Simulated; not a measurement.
# Ca2C (model cell, started as antifluorite): phonon inputs changed, part 2 of 2

Wanted: the effect of changed and faulty phonon settings on Ca2C (model cell, started as antifluorite).

DFT PBEsol, scalar-relativistic, plane waves, PAW.

So far, highest frequency on the path or at a solved wavevector (cm⁻¹): step 3 (the dispersion) 417.

The structure was built from a prototype and need not be the compound's stable phase.

### Step 4. Test: a larger cell

The change under test: a larger cell. A larger cell should soften most modes. Against the base run the input also has a 2×2×2 q mesh and a cap on SCF iterations.

input.yaml reads:

```yaml
crystal:
  lattice:
    - [0.0, 3.2887432015, 3.2887432015]
    - [3.2887432015, 0.0, 3.2887432015]
    - [3.2887432015, 3.2887432015, 0.0]
  atoms:
    - { symbol: C, position: [0.0, 0.0, 0.0] }
    - { symbol: Ca, position: [0.25, 0.25, 0.25] }
    - { symbol: Ca, position: [0.75, 0.75, 0.75] }
kpoints:
  mp_grid: { grid: [12, 12, 12] }
hamiltonian:
  xc: pbesol
scf:
  occupations: { method: gaussian, width: 0.01 }
  max_iter: 80
output:
  eigenvalues: true
phonons:
  method: dfpt
  qmesh: [2, 2, 2]
  temperatures: { t_max: 1000, t_step: 50 }
  qpath:
    path:
      - [[0.0, 0.0, 0.0], [0.5, 0.0, 0.5], [0.625, 0.25, 0.625]]
      - [[0.375, 0.375, 0.75], [0.0, 0.0, 0.0], [0.5, 0.5, 0.5], [0.5, 0.25, 0.75], [0.5, 0.0, 0.5]]
    npoints: 10
```

Run with:

```sh
$ dft run input.yaml --threads 4 --pin off --max-ram 7168MiB --backend cpu --events-out ev --progress --plain --runs-dir out
```

Numbers of over 12 decimals in the logs are rounded to 6 here.

The program printed:

```text
Warning: phonons: the dynamical matrix that this run interpolates holds no multipole term above the dipole-dipole one, and a site of this crystal is no centre of inversion, so its interpolated transverse optical and acoustic branches and sound speeds can stay off near Gamma, and the density of states and the thermodynamics with them. What a run solves at a wave vector of phonons.qpoints, Gamma apart, where the deck admits one, is free of this, and under fd what a larger phonons.supercell samples
Engine: dft, aarch64-unknown-linux-gnu
Pseudopotentials: kind: paw
Pseudopotential: C, paw, valence charge 4, recommended cutoff 420 eV (normal), C.paw
Pseudopotential: Ca, paw, valence charge 10, recommended cutoff 420 eV (normal), Ca.paw
Functional definition: PBEsol
  exchange = pbesol_x
  correlation = pbesol_c
Crystal: 3 atoms, lattice volume = 71.141 Å³
Basis set: ecut = 420 eV, 1411 PW (Γ), exchange–correlation on 64×64×64 points (8 copies of the dense FFT grid, shifted against one another)
Bands: 16, of which v1, the nominal top of the filled ones, is band 12 counted from 1 (11 counted from 0)
Symmetry: 48 space group operations
k-points: 72 of 1728
Non-local potential: C, projectors of the file, l = 0: 2, l = 1: 2, l = 2: 1
Non-local potential: Ca, projectors of the file, l = 0: 3, l = 1: 2, l = 2: 2
PAW form: soft (Blöchl's): semilocal exchange-correlation on the pseudo side does not see the compensation charge
PAW frozen core: C, regenerated for the run's functional, and the local potential with it (the file was generated under x = pbe(κ = 0.804, μ = 0.219515), c = pbe(β = 0.066725))
PAW frozen core: Ca, regenerated for the run's functional, and the local potential with it (the file was generated under x = pbe(κ = 0.804, μ = 0.219515), c = pbe(β = 0.066725))
PAW one-centre angular grid: C, 110 points (default); XC on 64 Gauss nodes
PAW one-centre angular grid: Ca, 110 points (default); XC on 64 Gauss nodes
Initial density: superposition of atomic densities (neutral atoms: chi_scale 0, normalization atom), corrected by the library's trained network
Initial wavefunctions: pseudopotential atomic-orbital guess
Functional: x = pbesol(κ = 0.804, μ = 0.123457), c = pbesol(β = 0.046)
SCF iter   1: F=—  HF=-3832.955478 eV  |F-HF|=—  |Δ(HF+E_count)|=         —  Δρ=3.65e-3  dr2=1.08e-2  ethr=1.77e-3  ⟨swp⟩=7.3  Hψ=7098  notcnv=0
preconditioner: auto → none  [insulator: Δε(μ)=0.314 eV  Ē_g=5.125 eV  σ=0.010 eV  W_gap=1.00  n_scr=14 (ndim 8)  ℏωp=12.5 eV  f_vac=0.000  D(μ)=0.00/eV (n_scr^D=0)  ε∞_Penn≈6.9]
SCF iter   2: F=—  HF=-3832.954638 eV  |F-HF|=—  |Δ(HF+E_count)|=   8.39e-4  Δρ=2.02e-3  dr2=5.17e-3  ethr=4.49e-5  ⟨swp⟩=2.0  Hψ=2304  notcnv=0
SCF iter   3: F=—  HF=-3832.954506 eV  |F-HF|=—  |Δ(HF+E_count)|=   1.32e-4  Δρ=1.61e-3  dr2=3.31e-3  ethr=2.15e-5  ⟨swp⟩=2.0  Hψ=1729  notcnv=0
SCF iter   4: F=—  HF=-3832.954069 eV  |F-HF|=—  |Δ(HF+E_count)|=   4.37e-4  Δρ=3.16e-4  dr2=7.60e-5  ethr=1.38e-5  ⟨swp⟩=2.0  Hψ=1670  notcnv=0
SCF iter   5: F=—  HF=-3832.954070 eV  |F-HF|=—  |Δ(HF+E_count)|=   8.07e-7  Δρ=7.61e-5  dr2=9.35e-6  ethr=3.17e-7  ⟨swp⟩=2.0  Hψ=1440  notcnv=0
SCF iter   6: F=—  HF=-3832.954069 eV  |F-HF|=—  |Δ(HF+E_count)|=   8.16e-7  Δρ=1.16e-5  dr2=1.36e-7  ethr=3.90e-8  ⟨swp⟩=2.0  Hψ=1397  notcnv=0
SCF iter   7: F=—  HF=-3832.954068 eV  |F-HF|=—  |Δ(HF+E_count)|=   6.44e-7  Δρ=1.36e-6  dr2=6.70e-10  ethr=5.66e-10  ⟨swp⟩=2.0  Hψ=1400  notcnv=0
SCF iter   8: F=—  HF=-3832.954068 eV  |F-HF|=—  |Δ(HF+E_count)|=  7.57e-10  Δρ=2.01e-7  dr2=2.87e-11  ethr=2.79e-12  ⟨swp⟩=2.0  Hψ=1867  notcnv=0
SCF iter   9: F=-3832.954068 eV  HF=-3832.954068 eV  |F-HF|=4.55e-13  |Δ(HF+E_count)|=  6.37e-12  Δρ=2.89e-8  dr2=5.07e-13  ethr=1.00e-12  ⟨swp⟩=5.0  Hψ=4297  notcnv=0
SCF 1 converged in 9 iterations: F = -3832.954068 eV  dr2 = 5.07e-13
[...]
eigensolver tolerance schedule: the retry pair's looser diagonalisation over-reported the residual by 2499923.73 of it (diagonalisation noise at an unbounded share of the residual, at the tolerance the schedule requests for it); recorded, not acted on — ethr = c·dr2/N_el stays at c = 1.0e-1
[...]
SCF 2 converged in 4 iterations: F = -3832.954068 eV  dr2 = 9.64e-12
k-points: 163 of 1728 (irreducible under 8 space group operations, time reversal used)
[...]
eigensolver tolerance schedule: the retry pair's looser diagonalisation over-reported the residual by 309045.85 of it (diagonalisation noise at an unbounded share of the residual, at the tolerance the schedule requests for it); recorded, not acted on — ethr = c·dr2/N_el stays at c = 1.0e-1
[...]
SCF 3 converged in 5 iterations: F = -3832.954068 eV  dr2 = 1.04e-11
NSCF: frozen V_eff on 1 k-points
DFPT response loops at Γ: preconditioner auto → none (the input reference at scf.mixing.eps_inf says where Resta's filter doesn't serve); β = 0.50; Broyden in place of MSR1
── the response to a field inside a basis, on 12×12×12 k-points: an SCF that follows is theirs, and a resumed run solves both again ──
Bands: 13, of which v1, the nominal top of the filled ones, is band 12 counted from 1 (11 counted from 0)
k-points: 182 of 1728 (irreducible under 12 space group operations)
[...]
Eigensolver: Dense (182 Hₖ)
[...]
SCF 1 converged in 4 iterations: F = -3832.951872 eV  dr2 = 2.70e-8
DFPT response loops at Γ: mixed as the last ones told, above
NSCF: frozen V_eff on 72 k-points
WARN: eigensolver did not converge in 9 slots of this pass, the one above among them; of largest residual over every band (k=1): 1 band(s) unlocked (lowest unlocked band 15, counted from 0; max residual 6.70e-5 eV among the unlocked bands, 6.70e-5 eV over every band); of lowest unlocked band (k=1): band 15
NSCF: frozen V_eff on 163 k-points
DFPT response loops at q = (0, 0, 0) (fractional): mixed as the last ones told, above
NSCF: frozen V_eff on 952 k-points
DFPT response loops at q = (0, 0, -0.5) (fractional): preconditioner auto → Resta (q_TF=auto, 2.276 Å⁻¹)  ε∞=13.2 (no band partly filled); β = 1.00, the filter's whole step (`scf.mixing.beta` (0.50) is not read by the response loops at its default; to damp them type it under 1.00, their step now; it binds the ground state too); Broyden in place of MSR1
```

Elapsed: 60 s, on 4 threads of Arm Neoverse V2, shared host; peak memory 1.5 GiB.

The run was cut off at the time limit after its SCF cycle had converged; no result of it is taken.

The program's message: “Warning: render”

The fault put into the input: a cell 6 % too long on each side.

### Step 5. Test: spin polarisation on

The change under test: spin polarisation on. A non-magnetic cell should fall back to the same result. Against the base run the input also has no q mesh and Gaussian smearing of 0.05 eV.

input.yaml reads:

```yaml
crystal:
  lattice:
    - [0.0, 3.1025879259, 3.1025879259]
    - [3.1025879259, 0.0, 3.1025879259]
    - [3.1025879259, 3.1025879259, 0.0]
  atoms:
    - { symbol: C, position: [0.0, 0.0, 0.0], spin: 1.0 }
    - { symbol: Ca, position: [0.25, 0.25, 0.25] }
    - { symbol: Ca, position: [0.75, 0.75, 0.75] }
kpoints:
  mp_grid: { grid: [12, 12, 12] }
hamiltonian:
  xc: pbesol
scf:
  occupations: { method: gaussian, width: 0.05 }
output:
  eigenvalues: true
  populations: true
magnetization:
  spin_polarized: true
phonons:
  method: dfpt
```

The program printed:

```text
[...]
Crystal: 3 atoms, lattice volume = 59.731 Å³
Basis set: ecut = 420 eV, 1211 PW (Γ), exchange–correlation on 60×60×60 points (8 copies of the dense FFT grid, shifted against one another)
Bands: 17, of which v1, the nominal top of the filled ones, is band 12 counted from 1 (11 counted from 0)
Symmetry: 48 space group operations
[...]
k-points: 72 of 1728
[...]
Starting moments: Σ|m| = 1 μB on 1 of 3 sites
[...]
SCF 1 converged in 15 iterations: F = -3833.245955 eV  dr2 = 9.65e-11
[...]
Bands: 16, of which v1, the nominal top of the filled ones, is band 12 counted from 1 (11 counted from 0)
k-points: 163 of 1728 (irreducible under 8 space group operations, time reversal used)
[...]
Stability of the state it starts from, as read at its close in the collinear treatment: not read negative (Ritz values of 1 − χ₀K, real part plus size of imaginary part, from 0.43 to 0.49, by its mixing steps under the symmetry group of the SCF that read it); its run was given moments
[...]
SCF iter   4: F=-3833.245955 eV  HF=-3833.245955 eV  |F-HF|=1.36e-12  |Δ(HF+E_count)|=  1.14e-11  Δρ=3.89e-8 (↑3.89e-8 ↓3.89e-8)  dr2=3.58e-12  dr2_m=0.00e0  M=0.000 μB ∫|m|=0.000 μB  ethr=1.00e-12  ⟨swp⟩=3.9  Hψ=10789  notcnv=0
SCF 2 converged in 4 iterations: F = -3833.245955 eV  dr2 = 3.58e-12
DFPT response loops at Γ: preconditioner auto → Kerker (q_TF=auto, 2.344 Å⁻¹) (partly filled bands, converged f_vac=0.000); β = 1.00, the filter's whole step (`scf.mixing.beta` (0.30) is not read by the response loops under this deck's `scf.mixing.preconditioner`; to damp them name `kerker` or `kerker_dos`, under which they read `scf.mixing.beta`, and type it under 1.00, their step now; both keys bind the ground state too); Broyden in place of MSR1
SCF converged after 4 iterations
Magnetization: 0.0000 μB (12.0000 up, 12.0000 down)
Absolute magnetization: 0.0000 μB (∫|ρ↑−ρ↓|)
[...]
Per-site moments (μB) at R_I (Å): [(0.0, 1.108354), (0.0, 1.108354), (0.0, 1.108354)]
Free energy (F): -3833.245955 eV
[...]
Internal energy: -3833.245943 eV  (E = F + TS)
E sigma→0 (E₀):  -3833.245949 eV
Entropy (-TS):   -0.000011 eV (-0.004 meV/atom)
Fermi energy:    7.916566 eV
[...]
--- Band table (eV; the first three rows and the last of 326) ---
  k-point 0 ↑: bands = [... 8 lower, -0.5619, 6.6906, 6.6906, 6.6906, 8.6942, 9.6384, 9.6384, 13.7406]
  k-point 1 ↑: bands = [... 8 lower, -0.5178, 6.5130, 6.7315, 6.7315, 9.0250, 9.6821, 9.6821, 13.3153]
  k-point 2 ↑: bands = [... 8 lower, -0.3970, 6.2034, 6.8463, 6.8463, 9.7584, 9.8137, 9.8137, 12.6590]
  k-point 162 ↓: bands = [... 8 lower, 0.2471, 6.6720, 6.6720, 7.6377, 8.3184, 10.8592, 10.8592, 12.1022]
[...]
ASR residual: 7.250e-5 → 0.000e0 eV/Å²; symmetrization residual: 3.847e-7 eV/Å²
  ASR residual per site (eV/Å²): 5.51e-5 7.25e-5 7.25e-5
  Γ frequencies (cm⁻¹): 0.00 0.00 0.00 224.52 224.52 224.52 251.42 251.42 251.42
[...]
--- Löwdin populations: 3 sites ---
  site symbol       q [e]    m [muB]
     0      C      5.9974     0.0000
     1     Ca      8.5988     0.0000
     2     Ca      8.5988     0.0000
  spilling = 0.033543 (of n_electrons = 24.000000)
```

Run time: 18 s. Hardware: 4 threads; peak memory 1 GiB; 66 s of CPU time.

This step gave:

```yaml
gap_on_the_k_mesh: 0.1624 eV
gap_by_spin: 0.1624, 0.1624 eV
sum_rule_residual_before_enforcement: 7.25e-5 eV/Å²
```

Without the LO-TO term. Patterns of degenerate modes are one choice out of their space. Modes at Γ, with each element's share of the kinetic energy:

| mode | frequency (cm⁻¹) | symmetry | C % | Ca % |
| --- | --- | --- | --- | --- |
| 1 | 0.0 | acoustic | 13 | 87 |
| 2 | 0.0 | acoustic | 13 | 87 |
| 3 | 0.0 | acoustic | 13 | 87 |
| 4 | 224.5 | T2g | 0 | 100 |
| 5 | 224.5 | T2g | 0 | 100 |
| 6 | 224.5 | T2g | 0 | 100 |
| 7 | 251.4 | T1u | 87 | 13 |
| 8 | 251.4 | T1u | 87 | 13 |
| 9 | 251.4 | T1u | 87 | 13 |

With spin polarisation on the modes at Γ move by up to 0.1 cm⁻¹.

### Step 6. Outcome

| Property | Result |
| --- | --- |
| highest optical mode at the zone centre (no LO-TO term), base | 251 cm⁻¹ |
| lowest optical zone-centre mode, base | 225 cm⁻¹ |
| highest optical mode at the zone centre (no LO-TO term), spin polarisation on | 251 cm⁻¹ |
| lowest optical zone-centre mode, spin polarisation on | 225 cm⁻¹ |

With a larger cell the run was stopped at its time limit after 60 s, which says nothing on the setting. With spin polarisation on the modes at Γ move by up to 0.1 cm⁻¹. The base run itself has imaginary modes: it ran to its end, but the structure is not a minimum. The program warns that the interpolation holds no quadrupole term, so branches close to Γ can be off in this crystal. A phonon run warned that its eigensolver left some bands unconverged in a pass. The starting cell was built on a prototype and not taken from a measurement, so the phase need not exist. These are harmonic frequencies at zero temperature: anharmonic shifts, linewidths and thermal expansion are left out.

[Logs are printed without paths, hosts, clocks, repeated set-up lines and the standing remarks that a program may print on its own settings, such as how far it seeks lower states.]

[Hosts, paths, dates, database ids (printed as entryN), source tags and the programs' standing remarks are cut or masked in the printed files.]
